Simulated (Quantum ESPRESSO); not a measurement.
# Simulated XPS, UPS and emission spectra of Mg, part 3 of 16

Aim: the valence spectrum of Mg from He I to hard X-rays, and which orbitals make each feature.

Quantum ESPRESSO 7.5; DFT, PBE, plane waves, ultrasoft GBRV pseudopotentials, scalar-relativistic (the session's first sound run).

So far. Step 2 (The base run: self-consistent run): The run ends at a pressure of -0.54 GPa.

## Step 4: Projected DOS and spectra

projwfc.x splits the states by atom and shell, which the spectra need, since each shell has its own cross section.

projwfc.in

```
&projwfc
  prefix = 'pes'
  outdir = './tmp'
  filpdos = 'pes'
  ngauss = 0
  degauss = 0.00735
  DeltaE = 0.05
  Emin = -24.68
  Emax = 17.32
/
```

Command:

```bash
$ OMP_NUM_THREADS=1 mpirun -n 4 projwfc.x -nk 4 -in projwfc.in > projwfc.out
```

The program printed:

```text
[banner, memory and clock lines left out]
Program PROJWFC v.7.5 starts

          URL

     ./tmp/pes.save/

     IMPORTANT: XC functional enforced from input :
     Exchange-correlation= PBE
                           (   1   4   3   4   0   0   0)
     Any further DFT definition will be discarded
     Please, verify this is what you really want

     G-vector sticks info

     Gaussian broadening (read from input): ngauss,degauss=   0    0.007350

     Calling projwave ....

  Problem Sizes
  natomwfc =           10
  nbnd     =           18
  nkstot   =          427
  npwx     =         1362
  nkb      =           38

     Atomic states used for projection
     (read from pseudopotential files):

     state #   1: atom   1 (Mg ), wfc  1 (l=0 m= 1)
     state #   2: atom   1 (Mg ), wfc  2 (l=1 m= 1)
     state #   3: atom   1 (Mg ), wfc  2 (l=1 m= 2)
     state #   4: atom   1 (Mg ), wfc  2 (l=1 m= 3)
     state #   5: atom   1 (Mg ), wfc  3 (l=0 m= 1)
     state #   6: atom   2 (Mg ), wfc  1 (l=0 m= 1)
     state #   7: atom   2 (Mg ), wfc  2 (l=1 m= 1)
     state #   8: atom   2 (Mg ), wfc  2 (l=1 m= 2)
     state #   9: atom   2 (Mg ), wfc  2 (l=1 m= 3)
     state #  10: atom   2 (Mg ), wfc  3 (l=0 m= 1)

 k =   0.0000000000  0.0000000000  0.0000000000
==== e(   1) =   -70.71551 eV ====
     psi = 0.493*[#   1]+0.493*[#   6]+0.007*[#   5]+0.007*[#  10]
    |psi|^2 = 1.000
==== e(   2) =   -70.71274 eV ====
     psi = 0.500*[#   1]+0.500*[#   6]
    |psi|^2 = 1.000
==== e(   3) =   -37.50133 eV ====
     psi = 0.500*[#   2]+0.500*[#   7]
    |psi|^2 = 1.000
==== e(   4) =   -37.47369 eV ====
     psi = 0.250*[#   3]+0.250*[#   4]+0.250*[#   8]+0.250*[#   9]
    |psi|^2 = 1.000
==== e(   5) =   -37.47369 eV ====
     psi = 0.250*[#   3]+0.250*[#   4]+0.250*[#   8]+0.250*[#   9]
    |psi|^2 = 1.000
==== e(   6) =   -37.47056 eV ====
     psi = 0.500*[#   2]+0.500*[#   7]
    |psi|^2 = 1.000
==== e(   7) =   -37.46902 eV ====
     psi = 0.250*[#   3]+0.250*[#   4]+0.250*[#   8]+0.250*[#   9]
    |psi|^2 = 1.000
==== e(   8) =   -37.46902 eV ====
     psi = 0.250*[#   3]+0.250*[#   4]+0.250*[#   8]+0.250*[#   9]
    |psi|^2 = 1.000
==== e(   9) =    -1.56558 eV ====
     psi = 0.493*[#   5]+0.493*[#  10]+0.007*[#   1]+0.007*[#   6]
    |psi|^2 = 1.000
==== e(  10) =     3.65607 eV ====

    |psi|^2 = 0.000
==== e(  11) =     4.07082 eV ====
     psi = 0.488*[#   5]+0.488*[#  10]
    |psi|^2 = 0.976
==== e(  12) =    16.18309 eV ====

    |psi|^2 = 0.000
==== e(  13) =    16.18309 eV ====

    |psi|^2 = 0.000
==== e(  14) =    16.28391 eV ====

    |psi|^2 = 0.000
==== e(  15) =    16.28391 eV ====

    |psi|^2 = 0.000
==== e(  16) =    17.06790 eV ====

    |psi|^2 = 0.000
[...]
psi = 0.010*[#   5]+0.010*[#  10]
[...]
k =   0.0000000000  0.0000000000  0.0513294180
[...]
psi = 0.493*[#   1]+0.493*[#   6]+0.007*[#   5]+0.007*[#  10]
[...]
psi = 0.500*[#   1]+0.500*[#   6]
[...]
psi = 0.500*[#   2]+0.500*[#   7]
[...]
psi = 0.250*[#   3]+0.250*[#   4]+0.250*[#   8]+0.250*[#   9]
[...]
psi = 0.250*[#   3]+0.250*[#   4]+0.250*[#   8]+0.250*[#   9]
[...]
psi = 0.500*[#   2]+0.500*[#   7]
[...]
psi = 0.250*[#   3]+0.250*[#   4]+0.250*[#   8]+0.250*[#   9]
[...]
psi = 0.250*[#   3]+0.250*[#   4]+0.250*[#   8]+0.250*[#   9]
[...]
psi = 0.493*[#   5]+0.493*[#  10]+0.007*[#   1]+0.007*[#   6]
[...]
psi = 0.295*[#   5]+0.295*[#  10]
[...]
psi = 0.194*[#   5]+0.194*[#  10]
[...]
psi = 0.009*[#   5]+0.009*[#  10]
[...]
k =   0.0000000000  0.0000000000  0.1026588360
[...]
psi = 0.494*[#   1]+0.494*[#   6]+0.006*[#   5]+0.006*[#  10]
[...]
psi = 0.500*[#   1]+0.500*[#   6]
[...]
psi = 0.500*[#   2]+0.500*[#   7]
[...]
psi = 0.250*[#   3]+0.250*[#   4]+0.250*[#   8]+0.250*[#   9]
[...]
psi = 0.250*[#   3]+0.250*[#   4]+0.250*[#   8]+0.250*[#   9]
[...]
psi = 0.500*[#   2]+0.500*[#   7]
[...]
psi = 0.250*[#   3]+0.250*[#   4]+0.250*[#   8]+0.250*[#   9]
[...]
psi = 0.401*[#   5]+0.401*[#  10]
[...]
psi = 0.090*[#   5]+0.090*[#  10]
[...]
k =   0.0000000000  0.0000000000  0.1539882540
[...]
k =   0.0000000000  0.0000000000  0.2053176720
[...]
k =   0.0000000000  0.0000000000  0.2566470901
[...]
k =   0.0000000000  0.0000000000 -0.3079765081
[...]
k =   0.0000000000  0.0481125224  0.0000000000
[...]
k =   0.0000000000  0.0481125224  0.0513294180
[...]
psi = 0.486*[#   2]+0.486*[#   7]+0.007*[#   3]+0.007*[#   4]+0.007*[#   8]
          +0.007*[#   9]
[...]
psi = 0.243*[#   3]+0.243*[#   4]+0.243*[#   8]+0.243*[#   9]+0.014*[#   2]
          +0.014*[#   7]
[...]
k =   0.0000000000  0.0481125224  0.1026588360
[...]
psi = 0.484*[#   2]+0.484*[#   7]+0.008*[#   3]+0.008*[#   4]+0.008*[#   8]
          +0.008*[#   9]
[...]
psi = 0.242*[#   3]+0.242*[#   4]+0.242*[#   8]+0.242*[#   9]+0.016*[#   2]
          +0.016*[#   7]
[...]
k =   0.0000000000  0.0481125224  0.1539882540
[...]
psi = 0.488*[#   2]+0.488*[#   7]+0.006*[#   3]+0.006*[#   4]+0.006*[#   8]
          +0.006*[#   9]
[...]
psi = 0.244*[#   3]+0.244*[#   4]+0.244*[#   8]+0.244*[#   9]+0.011*[#   2]
          +0.011*[#   7]
[...]
k =   0.0000000000  0.0481125224  0.2053176720
[...]
psi = 0.492*[#   2]+0.492*[#   7]+0.004*[#   3]+0.004*[#   4]+0.004*[#   8]
          +0.004*[#   9]
[...]
psi = 0.249*[#   3]+0.249*[#   4]+0.249*[#   8]+0.249*[#   9]+0.001*[#   2]
          +0.001*[#   7]
[...]
psi = 0.246*[#   3]+0.246*[#   4]+0.246*[#   8]+0.246*[#   9]+0.007*[#   2]
          +0.007*[#   7]
[...]
k =   0.0000000000  0.0481125224  0.2566470901
[...]
psi = 0.495*[#   2]+0.495*[#   7]+0.002*[#   3]+0.002*[#   4]+0.002*[#   8]
          +0.002*[#   9]
[...]
psi = 0.249*[#   3]+0.249*[#   4]+0.249*[#   8]+0.249*[#   9]+0.002*[#   2]
          +0.002*[#   7]
[...]
psi = 0.248*[#   3]+0.248*[#   4]+0.248*[#   8]+0.248*[#   9]+0.005*[#   2]
          +0.005*[#   7]
[...]
k =   0.0000000000  0.0481125224 -0.3079765081
[...]
psi = 0.496*[#   2]+0.496*[#   7]+0.001*[#   3]+0.001*[#   4]+0.001*[#   8]
          +0.001*[#   9]
[...]
psi = 0.496*[#   2]+0.496*[#   7]+0.001*[#   3]+0.001*[#   4]+0.001*[#   8]
          +0.001*[#   9]
[...]
psi = 0.248*[#   3]+0.248*[#   4]+0.248*[#   8]+0.248*[#   9]+0.003*[#   2]
          +0.003*[#   7]
[...]
psi = 0.248*[#   3]+0.248*[#   4]+0.248*[#   8]+0.248*[#   9]+0.003*[#   2]
          +0.003*[#   7]
[...]
k =   0.0000000000  0.0962250449  0.0000000000
[...]
k =   0.0000000000  0.0962250449  0.0513294180
[...]
[... cut ...]
(   6) =   -37.48307 eV ====
[...]
k =   0.2500000000  0.4330127019  0.1539882540
[...]
k =   0.2500000000  0.4330127019  0.2053176720
[...]
k =   0.2500000000  0.4330127019  0.2566470901
[...]
k =   0.2500000000  0.4330127019 -0.3079765081
[...]
k =   0.2500000000  0.4811252244  0.0000000000
[...]
psi = 0.250*[#   3]+0.250*[#   4]+0.250*[#   8]+0.250*[#   9]
[...]
psi = 0.250*[#   3]+0.250*[#   4]+0.250*[#   8]+0.250*[#   9]
[...]
psi = 0.250*[#   3]+0.250*[#   4]+0.250*[#   8]+0.250*[#   9]
[...]
psi = 0.255*[#   5]+0.255*[#  10]+0.001*[#   1]+0.001*[#   6]
[...]
k =   0.2500000000  0.4811252244  0.0513294180
[...]
psi = 0.498*[#   1]+0.498*[#   6]+0.002*[#   5]+0.002*[#  10]
[...]
k =   0.2500000000  0.4811252244  0.1026588360
[...]
psi = 0.498*[#   1]+0.498*[#   6]+0.002*[#   5]+0.002*[#  10]
[...]
psi = 0.227*[#   3]+0.227*[#   4]+0.227*[#   8]+0.227*[#   9]+0.045*[#   2]
          +0.045*[#   7]
[...]
psi = 0.372*[#   2]+0.372*[#   7]+0.064*[#   3]+0.064*[#   4]+0.064*[#   8]
          +0.064*[#   9]
[...]
psi = 0.263*[#   5]+0.263*[#  10]+0.001*[#   1]+0.001*[#   6]
[...]
psi = 0.021*[#   5]+0.021*[#  10]
[...]
k =   0.2500000000  0.4811252244  0.1539882540
[...]
psi = 0.500*[#   1]+0.500*[#   6]
[...]
psi = 0.498*[#   1]+0.498*[#   6]+0.002*[#   5]+0.002*[#  10]
[...]
psi = 0.171*[#   3]+0.171*[#   4]+0.171*[#   8]+0.171*[#   9]+0.158*[#   2]
          +0.158*[#   7]
[...]
psi = 0.207*[#   3]+0.207*[#   4]+0.207*[#   8]+0.207*[#   9]+0.087*[#   2]
          +0.087*[#   7]
[...]
psi = 0.203*[#   3]+0.203*[#   4]+0.203*[#   8]+0.203*[#   9]+0.094*[#   2]
          +0.094*[#   7]
[...]
psi = 0.187*[#   2]+0.187*[#   7]+0.157*[#   3]+0.157*[#   4]+0.157*[#   8]
          +0.157*[#   9]
[...]
==== e(   7) =   -37.47931 eV ====
     psi = 0.182*[#   3]+0.182*[#   4]+0.182*[#   8]+0.182*[#   9]+0.135*[#   2]
          +0.135*[#   7]
    |psi|^2 = 1.000
==== e(   8) =   -37.47654 eV ====
     psi = 0.339*[#   2]+0.339*[#   7]+0.080*[#   3]+0.080*[#   4]+0.080*[#   8]
          +0.080*[#   9]
    |psi|^2 = 1.000
==== e(   9) =     2.97950 eV ====
     psi = 0.391*[#   5]+0.391*[#  10]
    |psi|^2 = 0.784
==== e(  10) =     5.39663 eV ====
     psi = 0.035*[#   5]+0.035*[#  10]
    |psi|^2 = 0.071
==== e(  11) =     6.19394 eV ====
     psi = 0.165*[#   5]+0.165*[#  10]
    |psi|^2 = 0.331
==== e(  12) =     6.89926 eV ====
     psi = 0.187*[#   5]+0.187*[#  10]
    |psi|^2 = 0.376
==== e(  13) =     8.74895 eV ====
     psi = 0.054*[#   5]+0.054*[#  10]
    |psi|^2 = 0.109
==== e(  14) =     9.47625 eV ====
     psi = 0.040*[#   5]+0.040*[#  10]
    |psi|^2 = 0.080
==== e(
```

Elapsed: 1.4 s, on 4 MPI ranks of Arm Neoverse V1, shared host; 5.6 s of CPU time.

Numbers from this step:

* zero of energy: Fermi level
* share of occupied states in no projected shell: 0.2817 of the occupied states in the window
* DOS at the Fermi level: 0.7136 states/eV/cell

The DOS has structure finer than the step of the table below, so its rows give means over 0.5 eV, whole bins alone (the curve runs from -8.53 to 9.17 eV). Peaks (eV: height): total 3.47: 1.35, 5.27: 1.32, 5.67: 1.29, 6.47: 1.47, 7.27: 1.4, 7.97: 1.50, 8.67: 1.46; Mg 3s -4.63: 0.513, -4.23: 0.567, -3.73: 0.607, -2.93: 0.619, -2.53: 0.609, -1.93: 0.597, 0.17: 0.362; Mg 3p* 3.47: 1.21, 4.47: 1.14, 5.27: 1.23, 6.47: 1.40, 7.27: 1.36, 7.97: 1.47, 8.67: 1.43.

* holds the states left over by the projection beside any projected weight of its own. Table of DOS by E, zero at the Fermi level; means over each step; values in states/eV/cell:

```csv
E (eV),total,Mg 3s,Mg 3p*
-7.5,0,0,0
-7.0,0.0261,0.0261,4.1e-5
-6.5,0.191,0.190,4.4e-4
-6.0,0.300,0.298,0.00161
-5.5,0.376,0.372,0.00383
-5.0,0.442,0.434,0.00794
-4.5,0.503,0.487,0.0164
-4.0,0.555,0.525,0.0302
-3.5,0.602,0.549,0.0531
-3.0,0.663,0.570,0.0925
-2.5,0.705,0.557,0.148
-2.0,0.764,0.527,0.237
-1.5,0.796,0.438,0.358
-1.0,0.883,0.357,0.526
-0.5,0.792,0.264,0.528
0.0,0.819,0.307,0.512
0.5,0.934,0.317,0.617
1.0,1.00,0.226,0.776
1.5,0.908,0.167,0.741
2.0,1.02,0.199,0.822
2.5,1.03,0.156,0.878
3.0,1.05,0.143,0.907
3.5,1.19,0.128,1.06
4.0,1.10,0.0761,1.02
4.5,1.12,0.0674,1.05
5.0,1.09,0.0661,1.03
5.5,1.21,0.0856,1.13
6.0,1.16,0.0745,1.08
6.5,1.33,0.0629,1.26
7.0,1.30,0.0496,1.25
7.5,1.32,0.0352,1.29
8.0,1.32,0.0269,1.29
8.5,1.37,0.0278,1.34
```

This run's widths, added to any smearing of the DOS itself: Gaussian 0.3 eV, Lorentzian 0.1 eV plus 0.08 an eV of depth. Intensity against binding energy, zero at the Fermi level; values in % of the maximum within 13 eV:

```csv
binding energy (eV),21.2 eV,60 eV,400 eV,1486.7 eV,5414.7 eV
-1.0,2.29,2.56,2.38,2.24,2.20
-0.5,4.10,4.91,4.34,3.97,3.86
0.0,34.7,47.4,38.2,32.7,31.2
0.5,59.0,83.5,65.7,55.1,52.3
1.0,73.9,95.3,80.0,70.5,67.8
1.5,86.2,97.2,89.6,84.1,82.5
2.0,96.7,99.3,98.1,95.8,94.9
2.5,99.9,97.0,99.9,99.8,99.5
3.0,99.5,93.3,98.6,99.9,99.9
3.5,95.6,87.6,94.2,96.2,96.5
4.0,89.5,80.8,88.0,90.3,90.7
4.5,81.9,73.2,80.3,82.7,83.1
5.0,72.4,64.4,70.9,73.2,73.6
5.5,61.2,54.2,59.8,61.9,62.2
6.0,47.7,42.2,46.6,48.2,48.5
6.5,30.9,27.3,30.2,31.2,31.4
7.0,13.4,11.9,13.1,13.5,13.6
7.5,5.68,5.08,5.57,5.74,5.76
8.0,3.31,2.97,3.24,3.34,3.35
8.5,2.25,2.04,2.21,2.27,2.28
```

Maxima picked by a test of local sharpness, so broad peaks and shoulders can be missing; peaks within 0.45 eV of a curve's cut are left out. Valence peaks, by row:

```csv
photon energy (eV),binding energy (eV),height (% of the maximum within 13 eV),main shell,its share (%)
21.2,2.504,100,Mg 3s,97.54
21.2,0.3543,61.04,Mg 3s,85.86
60,1.904,100,Mg 3s,80.8
60,1.254,98.88,Mg 3s,67.03
60,0.3543,85.8,Mg 3s,53.68
400,2.504,100,Mg 3s,95.25
400,2.004,98.21,Mg 3s,92.46
400,0.3543,67.85,Mg 3s,75.42
1487,2.954,100,Mg 3s,99.22
1487,2.554,99.93,Mg 3s,98.88
1487,0.3043,57.18,Mg 3s,92.92
5415,2.954,100,Mg 3s,99.83
5415,0.3043,54.34,Mg 3s,98.37
```

Shapes are the site's partial DOS without matrix elements, which overweights lines from ligand s bands. Table of intensity, Mg L2,3 by emission energy less the core level's binding energy, zero at the Fermi level; read off at these points:

```csv
emission energy less the core level's binding energy (eV),"intensity, Mg L2,3 (% of the unpolarised maximum)"
-8.53,1.72
-8.23,2.14
-8.03,2.53
-7.73,3.42
-7.43,5.03
-7.13,8.71
-6.93,13.8
-6.63,25.5
-6.33,37.2
-6.13,43.9
-5.83,52.9
-5.53,60.8
-5.33,65.6
-5.03,72.2
-4.73,78.3
-4.43,83.4
-4.23,87.6
-3.93,90.3
-3.63,94.9
-3.43,95.8
-3.13,98.5
-2.83,98.7
-2.63,98.3
-2.53,99.8
-2.33,96.9
-2.03,94.8
-1.73,87.6
-1.53,80.6
-1.23,76.6
-0.93,63.0
-0.73,51.8
-0.43,52.6
-0.23,57.7
-0.13,53.5
-0.03,36.6
0.07,14.6
0.37,1.98
0.67,1.50
0.97,1.22
1.17,1.08
1.47,0.923
```

Window up to 9.2 eV. Shell moments, by row:

```csv
element,shell,occupied states an atom,centre of occupied part (eV),rms width of occupied part (eV),centre up to the window's top (eV),rms width up to the window's top (eV)
Mg,3s,1.436,-3.296,1.704,-1.667,3.294
Mg,3p*,0.5653,-1.285,0.9928,4.494,3.151
```

Table of broadened DOS, unweighted empty DOS by E, zero at the Fermi level; read off at these points:

```csv
E (eV),"broadened DOS, unweighted empty DOS (states/eV/cell)"
-0.93,5.0e-6
-0.63,0.00121
-0.23,0.112
-0.03,0.367
0.07,0.531
0.37,0.868
0.67,0.955
1.07,0.987
1.37,0.923
1.67,0.971
1.97,1.01
2.37,1.02
2.67,1.06
2.97,1.07
3.37,1.15
3.47,1.17
3.67,1.15
3.97,1.11
4.27,1.13
4.67,1.07
4.97,1.09
5.27,1.18
5.67,1.19
5.97,1.18
6.27,1.27
6.57,1.31
6.97,1.30
7.27,1.32
7.57,1.31
7.87,1.32
8.27,1.33
8.57,1.37
```

The spectra weight each projected shell by its atomic cross section (Dirac–Hartree–Slater) and angular factor, for linear light with the analyser at 10° from the polarisation. Broadening, on top of any smearing of the DOS itself: a Gaussian of 0.3 eV and a Lorentzian of 0.1 eV plus 0.08 times the binding energy (full widths), Fermi edge at 77 K. Curves are cut 10 eV under the photon energy, above any shell that the free atom's threshold puts out of reach, or at the lower edge of the window: 8.6 eV at 21.2 eV, 8.6 eV at 60 eV, 8.6 eV at 400 eV, 8.6 eV at 1486.7 eV and 8.6 eV at 5414.7 eV. A star in tables and legends marks shells that hold the states left over by the projection (28.2 % of the filled ones), a stand-in for orbitals that the files don't project on. Dipole terms alone, which is rough above 3 keV; no background, satellites or final-state effects.

Share of each shell in the spectrum's area (%), by photon energy:

```csv
shell,21.2 eV,60 eV,400 eV,1486.7 eV,5414.7 eV
Mg 3s,96.5,83.9,93.2,98.3,99.6
Mg 3p*,3.5,16.1,6.8,1.7,0.4
```

Cross sections used, in Mb an electron:

```csv
shell,21.2 eV,60 eV,400 eV,1486.7 eV,5414.7 eV
Mg 3s,0.12,0.058,0.0030,1.8e-4,6.3e-6
Mg 3p*,0.039,0.035,6.8e-4,1.3e-5,1.3e-7
```

At the Fermi level the DOS is 0.71 states/eV a cell.

(Continued in part 4 of 16.)

[Logs are printed without paths, hosts, clocks, repeated set-up lines and the standing remarks that a program may print on its own settings, such as how far it seeks lower states.]

[Hosts, paths, dates, database ids (printed as entryN), source tags and the programs' standing remarks are cut or masked in the printed files.]

[Maps of the electrostatic potential energy from the unnamed code leave out the sawtooth potential of an applied field or a dipole correction, so their vacuum need not be flat; work functions include it.]

[Peak lists hold at most the 14 tallest peaks of each spectrum; further lines can be left out.]
